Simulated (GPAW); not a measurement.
## Cl/Cu(100): work function by functional and basis

Wanted: work functions and dipole of Cl/Cu(100), with the cost of each level.

Method: GPAW, PAW setups; slab in vacuum, relaxation, in the first sound run; inputs show where later runs differ, in GPAW 26.7.0.

Report form: the programs' logs are mostly left out.

## 1. Set-up

The cell holds 5 atoms: 4 Cu and 1 Cl. Cell: a = 2.553 Å, b = 2.553 Å, c = 21.012 Å, α = 90.0°, β = 90.0°, γ = 90.0°. Vacuum lies along c.

## 2. Relaxation

The atoms are relaxed first, since the surface dipole, and with it the work function, follows the positions of the outer layers. The lowest 2 atoms are held at bulk positions and keep their forces.

The input, run.py:

```python
import json
import numpy as np
from ase import Atoms
from ase.constraints import FixAtoms
from ase.optimize import BFGS
from gpaw import GPAW, PW

slab = Atoms(
    ['Cu', 'Cu', 'Cu', 'Cu', 'Cl'],
    positions=[
        [1.27633, 1.27633, 7.00000],
        [0.00000, 0.00000, 8.80500],
        [1.27633, 1.27633, 10.61000],
        [0.00000, 0.00000, 12.41500],
        [1.27633, 1.27633, 14.01220]],
    cell=[[2.55266, 0.0, 0.0], [0.0, 2.55266, 0.0], [0.0, 0.0, 21.0122]],
    pbc=[True, True, False])

slab.calc = GPAW(mode=PW(400), xc='PBE', kpts={'size': (12, 12, 1), 'gamma': True},
                 occupations={'name': 'fermi-dirac', 'width': 0.1}, nbands='160%',
                 convergence={'density': 1e-05}, maxiter=200,
                 poissonsolver={'dipolelayer': 'xy'},
                 symmetry={'tolerance': 1e-3, 'extra_ids': [1, 1, 0, 0, 0]}, txt='slab.txt')
result = {}
slab.set_constraint(FixAtoms([0, 1]))
path = []
opt = BFGS(slab, maxstep=0.2)
opt.attach(lambda: path.append((slab.get_potential_energy(), slab.positions.tolist(), slab.get_forces().tolist())))
result['relaxed'] = bool(opt.run(fmax=0.03, steps=40))
result['path'] = path
energy = slab.get_potential_energy()
fermi = slab.calc.get_fermi_level()
v = slab.calc.get_electrostatic_potential().mean((0, 1)) - fermi
n = slab.calc.get_pseudo_density().mean((0, 1))
L = slab.cell[2, 2]
z = np.arange(len(v)) * L / len(v)
low, high = slab.positions[:, 2].min(), slab.positions[:, 2].max()
below, above = np.interp([low - 4.8, high + 4.8], z, v)
slopes = [np.interp(x, z, np.gradient(v, z)) for x in (low - 4.8, high + 4.8)]
eps = np.array([[slab.calc.get_eigenvalues(k, s) for k in range(len(slab.calc.get_ibz_k_points()))]
                for s in range(slab.calc.get_number_of_spins())]) - fermi
top, bottom = eps[eps < 0].max(), eps[eps > 0].min()
dipole = slab.get_dipole_moment()[2]
print(f'energy {energy:.4f} eV, Fermi level {fermi:.4f} eV, dipole {dipole:.5f} e A')
print(f'potential 4.8 A off the faces, from the Fermi level: lower {below:.4f} eV, upper {above:.4f} eV')
print(f'slope of the potential there: lower {slopes[0]:.5f}, upper {slopes[1]:.5f} eV/A')
print(f'nearest levels on the mesh: {top:.4f} and {bottom:.4f} eV')
print('magnetic moment', round(slab.get_magnetic_moment(), 3))
result.update(energy=energy, fermi=fermi, dipole=dipole, below=below, above=above, slopes=slopes, edges=[top, bottom],
              z=z.tolist(), v=v.tolist(), n=n.tolist(), positions=slab.positions.tolist(),
              forces=slab.get_forces(apply_constraint=False).tolist(), moments=slab.get_magnetic_moments().tolist())
json.dump(result, open('result.json', 'w'))
```

Launch:

```console
$ OMP_NUM_THREADS=1 OPENBLAS_NUM_THREADS=1 python run.py
```

Run time: 21 min. Hardware: 1 thread of Arm Neoverse V1, shared host; peak memory 0.21 GiB.

This run has no spin polarisation, although Cu can carry a moment.

Relaxation path:

| step | energy less that of the first step (eV) | largest force (eV/Å) |
| --- | --- | --- |
| 1 | 0.0000 | 1.5895 |
| 2 | -0.0528 | 1.3843 |
| 3 | -0.2234 | 0.6172 |
| 4 | -0.2584 | 0.4208 |
| 5 | -0.2802 | 0.4230 |
| 6 | -0.2915 | 0.4445 |
| 7 | -0.3000 | 0.3972 |
| 8 | -0.3083 | 0.3309 |
| 9 | -0.3182 | 0.5165 |
| 10 | -0.3310 | 0.6380 |
| 11 | -0.3441 | 0.6217 |
| 12 | -0.3566 | 0.4877 |
| 13 | -0.3687 | 0.2832 |
| 14 | -0.3787 | 0.1371 |
| 15 | -0.3831 | 0.0563 |
| 16 | -0.3848 | 0.0657 |
| 17 | -0.3855 | 0.0256 |

The atoms that moved most (Å):

| atom | dx | dy | dz | length |
| --- | --- | --- | --- | --- |
| Cl5 | 0.000 | 0.000 | 0.904 | 0.904 |
| Cu3 | 0.000 | 0.000 | 0.054 | 0.054 |
| Cu4 | 0.000 | 0.000 | 0.046 | 0.046 |

Final coordinates:

```xyz
5
Lattice="2.5527 0.0000 0.0000 0.0000 2.5527 0.0000 0.0000 0.0000 21.0122" Properties=species:S:1:pos:R:3
Cu    1.2763    1.2763    7.0000
Cu    0.0000    0.0000    8.8050
Cu    1.2763    1.2763   10.6638
Cu    0.0000    0.0000   12.4612
Cl    1.2763    1.2763   14.9165
```

Numbers from this step:

```yaml
dipole_along_the_normal: -0.03844 e·Å
levels_nearest_the_fermi_level_on_the_mesh: -0.03106, 0.1132 eV from the Fermi level
upper_work_function: 5.523 eV
lower_work_function: 4.454 eV
```

Table of electrostatic potential energy of an electron (without an applied field's), less the Fermi level, planar mean by z:

z (Å), electrostatic potential energy of an electron (without an applied field's), less the Fermi level, planar mean (eV) and a bar from the least value:
```
      0.0        5.0 #############################
      0.5        4.5 #############################
      1.0        4.5 #############################
      1.5        4.5 #############################
      2.0        4.5 #############################
      2.5        4.5 #############################
      3.0        4.5 #############################
      3.5        4.4 #############################
      4.0        4.4 #############################
      4.5        4.4 #############################
      5.0        4.2 #############################
      5.5        3.7 ############################
      6.0        1.7 ##########################
      6.5       -5.7 ###################
      7.0      -15.7 #########
      7.5       -6.0 ###################
      8.0       -1.9 #######################
      8.5      -11.1 ##############
      9.0      -13.8 ###########
      9.5       -2.7 ######################
     10.0       -3.1 ######################
     10.5      -14.4 ###########
     11.0      -10.3 ###############
     11.5       -1.7 #######################
     12.0       -6.9 ##################
     12.5      -15.8 #########
     13.0       -5.2 ####################
     13.5        1.5 ##########################
     14.0        1.4 ##########################
     14.5      -10.5 ###############
     15.0      -25.5 
     15.5       -3.9 #####################
     16.0        3.8 ############################
     16.5        5.2 ##############################
     17.0        5.5 ##############################
     17.5        5.5 ##############################
     18.0        5.5 ##############################
     18.5        5.5 ##############################
     19.0        5.5 ##############################
     19.5        5.5 ##############################
     20.0        5.5 ##############################
     20.5        5.5 ##############################
```

The pseudo valence density, planar mean oscillates, so the rows of the table below give means over windows of 1.82 Å about each position, cut where the curve ends. Its maxima inside the range that stand out by 2 % of the span (Å: e/Å³): 7.1: 2.03, 8.8: 2.12, 10.7: 2.07, 12.4: 2.11, 15.2: 0.687. Its minima: 7.9: 0.304, 9.6: 0.291, 11.6: 0.312, 13.5: 0.124.

The pseudo valence density, planar mean by z; means over each step:

| z (Å) | pseudo valence density, planar mean (e/Å³) |
| --- | --- |
| 2.73 | 5.1e-5 |
| 4.55 | 0.00567 |
| 6.37 | 0.723 |
| 8.19 | 0.927 |
| 10.01 | 0.909 |
| 11.83 | 0.934 |
| 13.65 | 0.375 |
| 15.47 | 0.420 |
| 17.29 | 0.00531 |
| 19.11 | 1.2e-5 |

The relaxation lowered the energy of the cell by 0.385 eV (energies extrapolated to zero smearing; the optimiser's log prints free energies). The largest force left on a free atom is 0.026 eV/Å.

## 3. Plane waves, PBE

The work function is the vacuum plateau of the electrostatic potential less the Fermi level; a dipole layer lets the two faces have plateaus of their own.

This step: GPAW, PAW setups; slab in vacuum (GPAW 26.7.0).

Changes to run.py since step 2:

```diff
@@ -3,4 +3,2 @@
 from ase import Atoms
-from ase.constraints import FixAtoms
-from ase.optimize import BFGS
 from gpaw import GPAW, PW
@@ -12,5 +10,5 @@
         [0.00000, 0.00000, 8.80500],
-        [1.27633, 1.27633, 10.61000],
-        [0.00000, 0.00000, 12.41500],
-        [1.27633, 1.27633, 14.01220]],
+        [1.27633, 1.27633, 10.66377],
+        [-0.00000, 0.00000, 12.46118],
+        [1.27633, 1.27633, 14.91650]],
     cell=[[2.55266, 0.0, 0.0], [0.0, 2.55266, 0.0], [0.0, 0.0, 21.0122]],
@@ -22,10 +20,4 @@
                  poissonsolver={'dipolelayer': 'xy'},
-                 symmetry={'tolerance': 1e-3, 'extra_ids': [1, 1, 0, 0, 0]}, txt='slab.txt')
+                 symmetry={'tolerance': 1e-3}, txt='slab.txt')
 result = {}
-slab.set_constraint(FixAtoms([0, 1]))
-path = []
-opt = BFGS(slab, maxstep=0.2)
-opt.attach(lambda: path.append((slab.get_potential_energy(), slab.positions.tolist(), slab.get_forces().tolist())))
-result['relaxed'] = bool(opt.run(fmax=0.03, steps=40))
-result['path'] = path
 energy = slab.get_potential_energy()
```

Wall time 1.8 min (1 thread); peak memory 0.21 GiB.

Numbers from this step:

* dipole along the normal: -0.03847 e·Å
* lower work function: 4.455 eV

Electrostatic potential energy of an electron (without an applied field's), less the Fermi level, planar mean against z:

z (Å), electrostatic potential energy of an electron (without an applied field's), less the Fermi level, planar mean (eV) and a bar from the least value:
```
      0.0        5.0 #############################
      0.5        4.5 #############################
      1.0        4.5 #############################
      1.5        4.5 #############################
      2.0        4.5 #############################
      2.5        4.5 #############################
      3.0        4.5 #############################
      3.5        4.5 #############################
      4.0        4.4 #############################
      4.5        4.4 #############################
      5.0        4.2 #############################
      5.5        3.7 ############################
      6.0        1.7 ##########################
      6.5       -5.7 ###################
      7.0      -15.7 #########
      7.5       -6.0 ###################
      8.0       -1.9 #######################
      8.5      -11.1 ##############
      9.0      -13.8 ###########
      9.5       -2.7 ######################
     10.0       -3.1 ######################
     10.5      -14.4 ###########
     11.0      -10.3 ###############
     11.5       -1.7 #######################
     12.0       -6.9 ##################
     12.5      -15.8 #########
     13.0       -5.2 ####################
     13.5        1.5 ##########################
     14.0        1.4 ##########################
     14.5      -10.5 ###############
     15.0      -25.5 
     15.5       -3.9 #####################
     16.0        3.8 ############################
     16.5        5.2 ##############################
     17.0        5.5 ##############################
     17.5        5.5 ##############################
     18.0        5.5 ##############################
     18.5        5.5 ##############################
     19.0        5.5 ##############################
     19.5        5.5 ##############################
     20.0        5.5 ##############################
     20.5        5.5 ##############################
```

The pseudo valence density, planar mean by z:

z (Å), pseudo valence density, planar mean (e/Å³) and a bar from the least value:
```
     0.00       0.00 
     0.64       0.00 
     1.07       0.00 
     1.72       0.00 
     2.14       0.00 
     2.79       0.00 
     3.43       0.00 
     3.86       0.00 
     4.50       0.00 
     5.15       0.01 
     5.57       0.03 
     6.22       0.20 ###
     6.65       0.93 #############
     7.29       1.21 #################
     7.93       0.30 ####
     8.36       0.68 ##########
     9.01       1.60 #######################
     9.65       0.29 ####
    10.08       0.43 ######
    10.72       2.07 #############################
    11.15       0.59 ########
    11.79       0.38 #####
    12.44       2.11 ##############################
    12.86       0.75 ###########
    13.51       0.12 ##
    14.15       0.34 #####
    14.58       0.69 ##########
    15.22       0.69 ##########
    15.65       0.34 #####
    16.30       0.04 #
    16.94       0.00 
    17.37       0.00 
    18.01       0.00 
    18.65       0.00 
    19.08       0.00 
    19.73       0.00 
    20.15       0.00 
    20.80       0.00
```

Force by atom:

| atom | x (eV/Å) | y (eV/Å) | z (eV/Å) | size |
| --- | --- | --- | --- | --- |
| Cu1 | 0.0000 | 0.0000 | 0.0782 | 0.0782 |
| Cu2 | 0.0000 | 0.0000 | -0.0730 | 0.0730 |
| Cu3 | 0.0000 | 0.0000 | -0.0254 | 0.0254 |
| Cu4 | 0.0000 | 0.0000 | 0.0157 | 0.0157 |
| Cl5 | 0.0000 | 0.0000 | 0.0054 | 0.0054 |

The potential is flat to 5.9e-4 eV/Å where it is read, so the vacuum is wide enough.

## 4. Self-consistent run: xc = "revPBE"

The same geometry under revPBE, to see how far the functional moves the levels against the vacuum.

Changes to run.py since step 3:

```diff
@@ -16,3 +16,3 @@
 
-slab.calc = GPAW(mode=PW(400), xc='PBE', kpts={'size': (12, 12, 1), 'gamma': True},
+slab.calc = GPAW(mode=PW(400), xc='revPBE', kpts={'size': (12, 12, 1), 'gamma': True},
                  occupations={'name': 'fermi-dirac', 'width': 0.1}, nbands='160%',
```

Run time: 2 min. Hardware: 1 thread; peak memory 0.21 GiB.

Numbers from this step:

* dipole along the normal: -0.04029 e·Å
* levels nearest the Fermi level on the mesh: -0.02794, 0.1173 eV from the Fermi level
* upper work function: 5.416 eV
* lower work function: 4.297 eV

Table of electrostatic potential energy of an electron (without an applied field's), less the Fermi level, planar mean by z:

| z (Å) | electrostatic potential energy of an electron (without an applied field's), less the Fermi level, planar mean (eV) |
| --- | --- |
| 0.0 | 4.86 |
| 0.5 | 4.30 |
| 1.0 | 4.30 |
| 1.5 | 4.30 |
| 2.0 | 4.30 |
| 2.5 | 4.30 |
| 3.0 | 4.30 |
| 3.5 | 4.29 |
| 4.0 | 4.28 |
| 4.5 | 4.24 |
| 5.0 | 4.08 |
| 5.5 | 3.53 |
| 6.0 | 1.55 |
| 6.5 | -5.80 |
| 7.0 | -15.8 |
| 7.5 | -6.09 |
| 8.0 | -2.06 |
| 8.5 | -11.2 |
| 9.0 | -13.9 |
| 9.5 | -2.79 |
| 10.0 | -3.20 |
| 10.5 | -14.5 |
| 11.0 | -10.4 |
| 11.5 | -1.85 |
| 12.0 | -7.04 |
| 12.5 | -15.9 |
| 13.0 | -5.31 |
| 13.5 | 1.35 |
| 14.0 | 1.28 |
| 14.5 | -10.5 |
| 15.0 | -25.5 |
| 15.5 | -3.96 |
| 16.0 | 3.72 |
| 16.5 | 5.11 |
| 17.0 | 5.36 |
| 17.5 | 5.40 |
| 18.0 | 5.41 |
| 18.5 | 5.41 |
| 19.0 | 5.42 |
| 19.5 | 5.42 |
| 20.0 | 5.42 |
| 20.5 | 5.42 |

The pseudo valence density, planar mean by z:

| z (Å) | pseudo valence density, planar mean (e/Å³) |
| --- | --- |
| 3.5 | 1.7e-4 |
| 4.0 | 6.1e-4 |
| 4.5 | 0.00210 |
| 5.0 | 0.00787 |
| 5.5 | 0.0287 |
| 6.0 | 0.105 |
| 6.5 | 0.566 |
| 7.0 | 1.97 |
| 7.5 | 0.575 |
| 8.0 | 0.326 |
| 8.5 | 1.19 |
| 9.0 | 1.61 |
| 9.5 | 0.361 |
| 10.0 | 0.385 |
| 10.5 | 1.75 |
| 11.0 | 1.08 |
| 11.5 | 0.327 |
| 12.0 | 0.658 |
| 12.5 | 1.97 |
| 13.0 | 0.484 |
| 13.5 | 0.124 |
| 14.0 | 0.238 |
| 14.5 | 0.630 |
| 15.0 | 0.645 |
| 15.5 | 0.488 |
| 16.0 | 0.119 |
| 16.5 | 0.0197 |
| 17.0 | 0.00360 |
| 17.5 | 6.8e-4 |
| 18.0 | 1.3e-4 |

Force by atom:

| atom | x (eV/Å) | y (eV/Å) | z (eV/Å) | size |
| --- | --- | --- | --- | --- |
| Cu1 | 0.000 | 0.000 | -0.086 | 0.086 |
| Cu2 | 0.000 | 0.000 | -0.065 | 0.065 |
| Cu3 | 0.000 | 0.000 | -0.036 | 0.036 |
| Cu4 | 0.000 | 0.000 | 0.105 | 0.105 |
| Cl5 | 0.000 | 0.000 | 0.083 | 0.083 |

The upper face's work function is 5.416 eV, against 5.523 eV in the first plane-wave PBE run at this geometry.

## 5. Self-consistent run: xc = "vdW-DF2"

The same geometry under vdW-DF2, to see how far the functional moves the levels against the vacuum (the van der Waals functionals take revPBE setups).

Changes to run.py since step 4:

```diff
@@ -16,3 +16,3 @@
 
-slab.calc = GPAW(mode=PW(400), xc='revPBE', kpts={'size': (12, 12, 1), 'gamma': True},
+slab.calc = GPAW(mode=PW(400), xc='vdW-DF2', kpts={'size': (12, 12, 1), 'gamma': True},
                  occupations={'name': 'fermi-dirac', 'width': 0.1}, nbands='160%',
```

Wall time 2 min (1 thread); peak memory 0.29 GiB.

Numbers from this step:

| Property | Result |
| --- | --- |
| dipole along the normal | -0.04035 e·Å |
| levels nearest the Fermi level on the mesh | -0.07098, 0.07358 eV from the Fermi level |
| upper work function | 5.940 eV |
| lower work function | 4.819 eV |

The upper face's work function is 5.940 eV, against 5.523 eV in the first plane-wave PBE run at this geometry.

## 6. Self-consistent run: xc = "LDA"

The same geometry under LDA, to see how far the functional moves the levels against the vacuum.

Changes to run.py since step 5:

```diff
@@ -16,3 +16,3 @@
 
-slab.calc = GPAW(mode=PW(400), xc='vdW-DF2', kpts={'size': (12, 12, 1), 'gamma': True},
+slab.calc = GPAW(mode=PW(400), xc='LDA', kpts={'size': (12, 12, 1), 'gamma': True},
                  occupations={'name': 'fermi-dirac', 'width': 0.1}, nbands='160%',
```

The job ended after 92 s (1 thread; peak memory 0.21 GiB).

This step gave:

```
dipole along the normal                    : -0.03491 e·Å
levels nearest the Fermi level on the mesh : -0.02237, 0.1086 eV from the Fermi level
upper work function                        : 5.788 eV
```

Table of electrostatic potential energy of an electron (without an applied field's), less the Fermi level, planar mean by z:

z (Å), electrostatic potential energy of an electron (without an applied field's), less the Fermi level, planar mean (eV) and a bar from the least value:
```
      0.0        5.3 ##############################
      0.5        4.8 #############################
      1.0        4.8 #############################
      1.5        4.8 #############################
      2.0        4.8 #############################
      2.5        4.8 #############################
      3.0        4.8 #############################
      3.5        4.8 #############################
      4.0        4.8 #############################
      4.5        4.8 #############################
      5.0        4.6 #############################
      5.5        4.1 ############################
      6.0        2.1 ##########################
      6.5       -5.3 ###################
      7.0      -15.3 ##########
      7.5       -5.5 ###################
      8.0       -1.5 #######################
      8.5      -10.7 ##############
      9.0      -13.4 ############
      9.5       -2.2 ######################
     10.0       -2.6 ######################
     10.5      -14.0 ###########
     11.0       -9.8 ###############
     11.5       -1.3 #######################
     12.0       -6.5 ##################
     12.5      -15.4 ##########
     13.0       -4.7 ####################
     13.5        1.9 ##########################
     14.0        1.7 ##########################
     14.5      -10.3 ###############
     15.0      -25.3 
     15.5       -3.7 #####################
     16.0        4.0 ############################
     16.5        5.5 ##############################
     17.0        5.7 ##############################
     17.5        5.8 ##############################
     18.0        5.8 ##############################
     18.5        5.8 ##############################
     19.0        5.8 ##############################
     19.5        5.8 ##############################
     20.0        5.8 ##############################
     20.5        5.8 ##############################
```

The upper face's work function is 5.788 eV, against 5.523 eV in the first plane-wave PBE run at this geometry.

[end of part 1 of 2]

[Logs are printed without paths, hosts, clocks, repeated set-up lines and the standing remarks that a program may print on its own settings, such as how far it seeks lower states.]

[Hosts, paths, dates, database ids (printed as entryN), source tags and the programs' standing remarks are cut or masked in the printed files.]
